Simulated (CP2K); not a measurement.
# Near-edge X-ray absorption of cyanopyrazine by TDDFT, part 3 of 3

Wanted: line positions and strengths at the C K edge of cyanopyrazine.

CP2K 2026.2; core excitations of cyanopyrazine by linear-response TDDFT with core-valence separation.

So far. Step 2 (Relaxing the start structure): The optimisation converged. Bond lengths (Å): N1–C2 1.166, C2–C3 1.440, C3–C4 1.408, C3–N8 1.350, C4–N5 1.340, N5–C6 1.343, C6–C7 1.401, C7–N8 1.338, C–H 1.092. Step 4 (GW2X correction, C K edge): Against PBEh(45%) in aug-cc-pVDZ, the leading lines move by +6.47 eV (C2, to 288.24), +5.38 eV (C3, to 287.55), +5.63 eV (C4, to 287.22), +5.66 eV (C6, to 287.00) and +5.72 eV (C7, to 287.31).

## Step 6: Another basis, C K edge

Level of this step: core excitations by linear-response TDDFT with core-valence separation, all-electron GAPW, PBEh(45%) (CP2K).

Changed: basis from aug-cc-pVDZ to 6-311G**.

Contents of run.inp:

```
&GLOBAL
  PROJECT mol
  RUN_TYPE ENERGY
  PRINT_LEVEL LOW
  PREFERRED_DIAG_LIBRARY SCALAPACK
&END GLOBAL
&FORCE_EVAL
  &DFT
    BASIS_SET_FILE_NAME EMSL_BASIS_SETS
    POTENTIAL_FILE_NAME POTENTIAL
    AUTO_BASIS RI_XAS MEDIUM
    CHARGE 0
    &MGRID
      CUTOFF 300
      REL_CUTOFF 50
      NGRIDS 5
    &END MGRID
    &QS
      METHOD GAPW
    &END QS
    &POISSON
      PERIODIC NONE
      PSOLVER WAVELET
    &END POISSON
    &SCF
      SCF_GUESS ATOMIC
      EPS_SCF 1.0E-07
      MAX_SCF 60
    &END SCF
    &XC
      &XC_FUNCTIONAL
        &HYB_GGA_XC_PBEH
          _BETA 0.45
        &END HYB_GGA_XC_PBEH
      &END XC_FUNCTIONAL
      &HF
        FRACTION 0.45
        &MEMORY
          MAX_MEMORY 4800
        &END MEMORY
      &END HF
    &END XC
    &XAS_TDP
      &DONOR_STATES
        DEFINE_EXCITED BY_INDEX
        ATOM_LIST 2 3 4 6 7
        STATE_TYPES 1s 1s 1s 1s 1s
        N_SEARCH 8
        LOCALIZE
      &END DONOR_STATES
      TAMM_DANCOFF T
      N_EXCITED 30
      GRID C 150 200
      &KERNEL
        RI_REGION 3
        &XC_FUNCTIONAL
          &HYB_GGA_XC_PBEH
            _BETA 0.45
          &END HYB_GGA_XC_PBEH
        &END XC_FUNCTIONAL
        &EXACT_EXCHANGE
          FRACTION 0.45
        &END EXACT_EXCHANGE
      &END KERNEL
    &END XAS_TDP
    &LOCALIZE
    &END LOCALIZE
  &END DFT
  &SUBSYS
    &CELL
      ABC 15 15 15
      PERIODIC NONE
    &END CELL
    &TOPOLOGY
      &CENTER_COORDINATES
      &END CENTER_COORDINATES
    &END TOPOLOGY
    &COORD
      N     3.512104   -0.517033   -0.070904
      C     2.353771   -0.383720   -0.043623
      C     0.929570   -0.172251   -0.015526
      C     0.409762    1.133071    0.071512
      N    -0.909991    1.365786    0.094555
      C    -1.701423    0.282920    0.031734
      C    -1.181663   -1.015389   -0.054649
      N     0.133143   -1.260411   -0.078668
      H     1.074336    1.997964    0.120526
      H    -2.779592    0.454267    0.049829
      H    -1.840018   -1.885202   -0.104786
    &END COORD
    &KIND N
      BASIS_SET 6-311G**
      POTENTIAL ALL
    &END KIND
    &KIND C
      BASIS_SET 6-311G**
      POTENTIAL ALL
    &END KIND
    &KIND H
      BASIS_SET 6-311G**
      POTENTIAL ALL
    &END KIND
  &END SUBSYS
&END FORCE_EVAL
```

Launch:

```bash
$ OMP_NUM_THREADS=2 cp2k.psmp -i run.inp -o run.out
```

Numbers of over 12 decimals in the logs are rounded to 6 here.

The log of the run:

```text
 [... SCF ...]
 Total energy:                                              -356.224490
 [...]
  # Start of calculations for donor state of type 1s for atom   4 of kind C
    The following localized MO(s) have been associated with the donor state(s)
    based on the overlap with the components of a minimal STO basis:
                                             Spin   MO index     overlap(sum)
                                                1          5          0.99997
[...]
Mulliken population analysis retricted to the associated MO(s) yields:
                                                  Spin  MO index     charge
                                                     1         4      1.000
    Calculations done:
    First singlet XAS excitation energy (eV):                281.939455
  !===========================================================================!
  !     End of TDDFPT driven X-rays absorption spectroscopy calculations      !
  !===========================================================================!
 ENERGY| Total FORCE_EVAL ( QS ) energy [hartree]           -356.224490
```

It took 92 s on 2 threads of Arm Neoverse V1, shared host; peak memory 1.9 GiB; 2.5 min of CPU time.

Against PBEh(45%) in aug-cc-pVDZ, the leading lines move by -0.30 eV (C2, to 281.47), -0.23 eV (C3, to 281.94), -0.27 eV (C4, to 281.32), -0.26 eV (C6, to 281.08) and -0.25 eV (C7, to 281.34).

```
                     atom  energy (eV)  states  strength, one atom
   C2 (bonded to C and N)       281.47       1              0.0293
                                282.08       1              0.0561
                                283.74       1              0.0036
                                285.02       1              0.0309
 C3 (bonded to 2 C and N)       281.94       1              0.0461
                                283.94       1              0.0016
                                286.15       1              0.0040
                                287.63       1              0.0104
C4 (bonded to C, N and H)       281.32       1              0.0589
                                286.41       1              0.0282
                                287.69       1              0.0024
                                288.45       1              0.0036
C6 (bonded to C, N and H)       281.08       1              0.0541
                                283.19       1              0.0025
                                286.13       1              0.0257
                                287.05       1              0.0093
C7 (bonded to C, N and H)       281.34       1              0.0537
                                282.75       1              0.0034
                                286.10       1              0.0257
                                287.09       1              0.0048
```

## Step 7: Full TDDFT, C K edge

Changed: the Tamm–Dancoff approximation dropped. The orbitals of the earlier run with this functional and basis are copied in, so most of the SCF is skipped.

Contents of run.inp:

```
&GLOBAL
  PROJECT mol
  RUN_TYPE ENERGY
  PRINT_LEVEL LOW
  PREFERRED_DIAG_LIBRARY SCALAPACK
&END GLOBAL
&FORCE_EVAL
  &DFT
    BASIS_SET_FILE_NAME EMSL_BASIS_SETS
    POTENTIAL_FILE_NAME POTENTIAL
    AUTO_BASIS RI_XAS MEDIUM
    CHARGE 0
    &MGRID
      CUTOFF 300
      REL_CUTOFF 50
      NGRIDS 5
    &END MGRID
    &QS
      METHOD GAPW
    &END QS
    &POISSON
      PERIODIC NONE
      PSOLVER WAVELET
    &END POISSON
    &SCF
      SCF_GUESS RESTART
      EPS_SCF 1.0E-07
      MAX_SCF 60
    &END SCF
    &XC
      &XC_FUNCTIONAL
        &HYB_GGA_XC_PBEH
          _BETA 0.45
        &END HYB_GGA_XC_PBEH
      &END XC_FUNCTIONAL
      &HF
        FRACTION 0.45
        &MEMORY
          MAX_MEMORY 4800
        &END MEMORY
      &END HF
    &END XC
    &XAS_TDP
      &DONOR_STATES
        DEFINE_EXCITED BY_INDEX
        ATOM_LIST 2 3 4 6 7
        STATE_TYPES 1s 1s 1s 1s 1s
        N_SEARCH 8
        LOCALIZE
      &END DONOR_STATES
      TAMM_DANCOFF F
      N_EXCITED 30
      GRID C 150 200
      &KERNEL
        RI_REGION 3
        &XC_FUNCTIONAL
          &HYB_GGA_XC_PBEH
            _BETA 0.45
          &END HYB_GGA_XC_PBEH
        &END XC_FUNCTIONAL
        &EXACT_EXCHANGE
          FRACTION 0.45
        &END EXACT_EXCHANGE
      &END KERNEL
    &END XAS_TDP
    &LOCALIZE
    &END LOCALIZE
  &END DFT
  &SUBSYS
    &CELL
      ABC 15 15 15
      PERIODIC NONE
    &END CELL
    &TOPOLOGY
      &CENTER_COORDINATES
      &END CENTER_COORDINATES
    &END TOPOLOGY
    &COORD
      N     3.512104   -0.517033   -0.070904
      C     2.353771   -0.383720   -0.043623
      C     0.929570   -0.172251   -0.015526
      C     0.409762    1.133071    0.071512
      N    -0.909991    1.365786    0.094555
      C    -1.701423    0.282920    0.031734
      C    -1.181663   -1.015389   -0.054649
      N     0.133143   -1.260411   -0.078668
      H     1.074336    1.997964    0.120526
      H    -2.779592    0.454267    0.049829
      H    -1.840018   -1.885202   -0.104786
    &END COORD
    &KIND N
      BASIS_SET aug-cc-pVDZ
      POTENTIAL ALL
    &END KIND
    &KIND C
      BASIS_SET aug-cc-pVDZ
      POTENTIAL ALL
    &END KIND
    &KIND H
      BASIS_SET aug-cc-pVDZ
      POTENTIAL ALL
    &END KIND
  &END SUBSYS
&END FORCE_EVAL
```

The log of the run:

```text
 [... SCF ...]
 Total energy:                                              -356.196810
 [...]
  # Start of calculations for donor state of type 1s for atom   4 of kind C
    The following localized MO(s) have been associated with the donor state(s)
    based on the overlap with the components of a minimal STO basis:
                                             Spin   MO index     overlap(sum)
                                                1          5          0.98899
[...]
Mulliken population analysis retricted to the associated MO(s) yields:
                                                  Spin  MO index     charge
                                                     1         4      0.989
    Calculations done:
    First singlet XAS excitation energy (eV):                282.171432
  !===========================================================================!
  !     End of TDDFPT driven X-rays absorption spectroscopy calculations      !
  !===========================================================================!
 ENERGY| Total FORCE_EVAL ( QS ) energy [hartree]           -356.196810
```

The job ended after 50 s (2 threads; peak memory 2.8 GiB; 91 s of CPU time).

Against PBEh(45%) in aug-cc-pVDZ, the leading lines stay where they were.

## Step 8: A changed run, C K edge

In this try the input is made faulty on purpose, to show what that does.

Contents of run.inp:

```
&GLOBAL
  PROJECT mol
  RUN_TYPE ENERGY
  PRINT_LEVEL LOW
  PREFERRED_DIAG_LIBRARY SCALAPACK
&END GLOBAL
&FORCE_EVAL
  &DFT
    BASIS_SET_FILE_NAME EMSL_BASIS_SETS
    POTENTIAL_FILE_NAME POTENTIAL
    AUTO_BASIS RI_XAS MEDIUM
    CHARGE 0
    &MGRID
      CUTOFF 300
      REL_CUTOFF 50
      NGRIDS 5
    &END MGRID
    &QS
      METHOD GAPW
    &END QS
    &POISSON
      PERIODIC NONE
      PSOLVER WAVELET
    &END POISSON
    &SCF
      SCF_GUESS ATOMIC
      EPS_SCF 1.0E-07
      MAX_SCF 3
    &END SCF
    &XC
      &XC_FUNCTIONAL
        &HYB_GGA_XC_PBEH
          _BETA 0.45
        &END HYB_GGA_XC_PBEH
      &END XC_FUNCTIONAL
      &HF
        FRACTION 0.45
        &MEMORY
          MAX_MEMORY 4800
        &END MEMORY
      &END HF
    &END XC
    &XAS_TDP
      &DONOR_STATES
        DEFINE_EXCITED BY_INDEX
        ATOM_LIST 2 3 4 6 7
        STATE_TYPES 1s 1s 1s 1s 1s
        N_SEARCH 8
        LOCALIZE
      &END DONOR_STATES
      TAMM_DANCOFF T
      N_EXCITED 30
      GRID C 150 200
      &KERNEL
        RI_REGION 3
        &XC_FUNCTIONAL
          &HYB_GGA_XC_PBEH
            _BETA 0.45
          &END HYB_GGA_XC_PBEH
        &END XC_FUNCTIONAL
        &EXACT_EXCHANGE
          FRACTION 0.45
        &END EXACT_EXCHANGE
      &END KERNEL
    &END XAS_TDP
    &LOCALIZE
    &END LOCALIZE
  &END DFT
  &SUBSYS
    &CELL
      ABC 15 15 15
      PERIODIC NONE
    &END CELL
    &TOPOLOGY
      &CENTER_COORDINATES
      &END CENTER_COORDINATES
    &END TOPOLOGY
    &COORD
      N     3.512104   -0.517033   -0.070904
      C     2.353771   -0.383720   -0.043623
      C     0.929570   -0.172251   -0.015526
      C     0.409762    1.133071    0.071512
      N    -0.909991    1.365786    0.094555
      C    -1.701423    0.282920    0.031734
      C    -1.181663   -1.015389   -0.054649
      N     0.133143   -1.260411   -0.078668
      H     1.074336    1.997964    0.120526
      H    -2.779592    0.454267    0.049829
      H    -1.840018   -1.885202   -0.104786
    &END COORD
    &KIND N
      BASIS_SET aug-cc-pVDZ
      POTENTIAL ALL
    &END KIND
    &KIND C
      BASIS_SET aug-cc-pVDZ
      POTENTIAL ALL
    &END KIND
    &KIND H
      BASIS_SET aug-cc-pVDZ
      POTENTIAL ALL
    &END KIND
  &END SUBSYS
&END FORCE_EVAL
```

The log of the run:

```text
[banner, memory and clock lines left out]
 [... set-up lines ...]
 [... banner ...]
 TOTAL NUMBERS AND MAXIMUM NUMBERS
  Total number of            - Atomic kinds:                                   3
                             - Atoms:                                         11
                             - Shell sets:                                    79
                             - Shells:                                        87
                             - Primitive Cartesian functions:                157
                             - Cartesian basis functions:                    227
                             - Spherical basis functions:                    211
  Maximum angular momentum of the orbital basis functions:                     2
 SCF PARAMETERS         Density guess:                                    ATOMIC
                        max_scf:                                               3
                        max_scf_history:                                       0
                        max_diis:                                              4
                        eps_scf:                                        1.00E-07
                        eps_scf_history:                                0.00E+00
                        eps_diis:                                       1.00E-01
                        eps_eigval:                                     1.00E-05
                        level_shift [a.u.]:                             0.000000
                        Mixing method:                           DIRECT_P_MIXING
                        No outer SCF
 Extrapolation method: initial_guess
 Number of electrons:                                                         54
 Number of occupied orbitals:                                                 27
 Number of molecular orbitals:                                                27
 Number of orbital functions:                                                211
 Number of independent orbital functions:                                    211
 SCF WAVEFUNCTION OPTIMIZATION
  Step     Update method      Time    Convergence         Total energy    Change
     1 P_Mix/Diag. 0.40E+00   22.8     2.50274552      -358.5247900846 -3.59E+02
     2 P_Mix/Diag. 0.40E+00    4.8     1.70356340      -357.3209625167  1.20E+00
     3 P_Mix/Diag. 0.40E+00    4.8     0.75418816      -356.7698940561  5.51E-01
  Leaving inner SCF loop after reaching     3 steps.
  Electronic density on regular grids:        -39.1702914755       14.8297085245
  Core density on regular grids:               54.0000000000       -0.0000000000
  Hard and soft densities (Lebedev):         -287.4660802980     -272.6363714869
  Total Rho_soft + Rho1_hard - Rho1_soft      -54.0000002866
  Total charge density (r-space):              -0.0000002866
  Total Rho_soft + Rho0_soft (g-space):        -0.0000003529
  Overlap energy of the core charge distribution:               2.83284e-05
  Self energy of the core charge distribution:               -293.193885
  Core Hamiltonian energy:                                    -59.231861
  Hartree energy:                                             111.579354
  Exchange-correlation energy:                                -10.456603
  Hartree-Fock Exchange energy:                               -20.858701
  GAPW| Exc from hard and soft atomic rho1:                   -16.862399
  GAPW| local Eh = 1 center integrals:                        -67.745827
  Total energy:                                              -356.769894
 *******************************************************************************
 *   ___                                                                       *
 *  /   \                                                                      *
 * [ABORT]                                                                     *
 *  \___/     SCF run NOT converged. To continue the calculation regardless,   *
 *    |             please set the keyword IGNORE_CONVERGENCE_FAILURE.         *
 *  O/|                                                                        *
 * /| |                                                                        *
 * / \                                                            qs_scf.F:702 *
 *******************************************************************************
```

It took 35 s on 2 threads; peak memory 2.6 GiB.

The run stopped without converging, so none of its numbers is a property of the system.

The fault put into the input: the SCF is cut at three steps.

## Step 9: The C K edge level by level

```
           level  exact exchange (%)  C2 (eV)  C3 (eV)  C4 (eV)  C6 (eV)  C7 (eV)
             PBE                   0  270.21*   268.70   268.82   267.99   268.62
       PBEh(45%)                  45   281.77   282.17   281.59   281.34   281.59
PBEh(45%) + GW2X                  45   288.24   287.55   287.22   287.00   287.31
```

Leading lines; a star marks one with a weaker line over the strength cut below it.

## Step 10: What came out

- C 1s ionisation energy, PBEh(45%) + GW2X: C2 294.14, C3 294.33, C4 293.99, C6 293.89 and C7 293.88 eV
- C K edge, leading lines, PBEh(45%) + GW2X: C2 288.24 eV, C3 287.55 eV, C4 287.22 eV, C6 287.00 eV and C7 287.31 eV

**Reading.** At PBEh(45%) + GW2X the leading lines run from C6 (bonded to C, N and H) to C2 (bonded to C and N) over 1.24 eV. Lines are vertical, at one geometry, with no vibrational structure. GW2X ionisation energies and lines can be off by 1 to 2 eV either way, and a good line position may hide errors that cancel. These values hold no scalar relativity, about 0.1 eV for C 1s. Rydberg lines, and the discretised continuum above threshold, depend on the basis and the box.

[Banner, clock and machine lines of the logs are left out without a mark of their own.]

[Logs are printed without paths, hosts, clocks, repeated set-up lines and the standing remarks that a program may print on its own settings, such as how far it seeks lower states.]

[Hosts, paths, dates, database ids (printed as entryN), source tags and the programs' standing remarks are cut or masked in the printed files.]
